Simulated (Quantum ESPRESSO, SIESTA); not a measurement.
# zincblende InAs: electronic free energy of the static lattice less the lowest against volume, fitted and tested on a withheld row

System: zincblende InAs, 1 In and 1 As in the cell, space group F-43m.

Method: Kohn-Sham DFT, PBEsol, GBRV 1.5 ultrasoft pseudopotentials, plane waves (Quantum ESPRESSO 7.5). Settings shared by all rows: setting pp gbrv-pbesol-1.5, setting xc PBEsol, setting ecut 45, setting ecutrho 270, setting stress on, setting alpha 0.7, setting mix plain, setting width 0.01, setting sym 1, setting ε 1.00e-8, setting k (6, 6, 6), 6×6×6 k-mesh.

Each row is one run; the cell is scaled evenly and the fractional positions agree within 0.0002.

Computed values, one withheld (times on 2 MPI ranks of Arm Neoverse N1, shared host):

| volume (Å³/atom) | electronic free energy of the static lattice less the lowest (meV/atom) | time |
| --- | --- | --- |
| 27.275 | 6.71 | 11 s |
| 27.868 | 1.08 | 11 s |
| 28.461 | 0.00 | 11 s |
| 29.054 | 3.38 | 11 s |
| 29.647 | 10.38 | 12 s |
| 30.24 | 20.52 | 12 s |
| 30.833 | ? | 12 s |
| 31.426 | 49.42 | 13 s |
| 32.019 | 67.38 | 13 s |

What electronic free energy of the static lattice less the lowest should the row at volume = 30.833 Å³/atom hold? Fit a suitable law to the other rows.

**Law.** Energy against volume follows the Birch–Murnaghan form, which is a polynomial in the Eulerian strain: third order, a cubic in t = (V/29.647)^(−2/3) − 1. In symbols, E = c0 + c1 t + c2 t² + c3 t³, with electronic free energy of the static lattice less the lowest in meV/atom.

**Fit.** Least squares on 8 rows gives c0 = 10.3192, c1 = -650.726, c2 = 10022.8 and c3 = 4517.08.

| volume (Å³/atom) | t | computed | fit | computed − fit |
| --- | --- | --- | --- | --- |
| 27.275 | 0.057168 | 6.71 | 6.719 | -0.009 |
| 27.868 | 0.042117 | 1.08 | 1.029 | 0.051 |
| 28.461 | 0.027591 | 0.00 | 0.090 | -0.090 |
| 29.054 | 0.013561 | 3.38 | 3.349 | 0.031 |
| 29.647 | 0 | 10.38 | 10.319 | 0.061 |
| 30.24 | -0.013116 | 20.52 | 20.568 | -0.048 |
| 31.426 | -0.038105 | 49.42 | 49.418 | 0.002 |
| 32.019 | -0.050018 | 67.38 | 67.377 | 0.003 |

The slope vanishes at t = 0.03178, so the minimum lies at V = 29.647 × (1 + t)^(−3/2) = 28.29 Å³/atom. There B = V d²E/dV² = (4/9)(1 + t)² (d²E/dt²) / V = 56 GPa.

**Prediction.** At volume = 30.833 Å³/atom, t = -0.025811, so the law predicts 33.714 meV/atom. The computed value is 33.80 meV/atom, 0.086 above the prediction. The row lies between fitted rows, so this is an interpolation. The miss is 1.8 times the rms residual of the fit, 0.047.

[Hosts, paths, dates, database ids (printed as entryN), source tags and the programs' standing remarks are cut or masked in the printed files.]
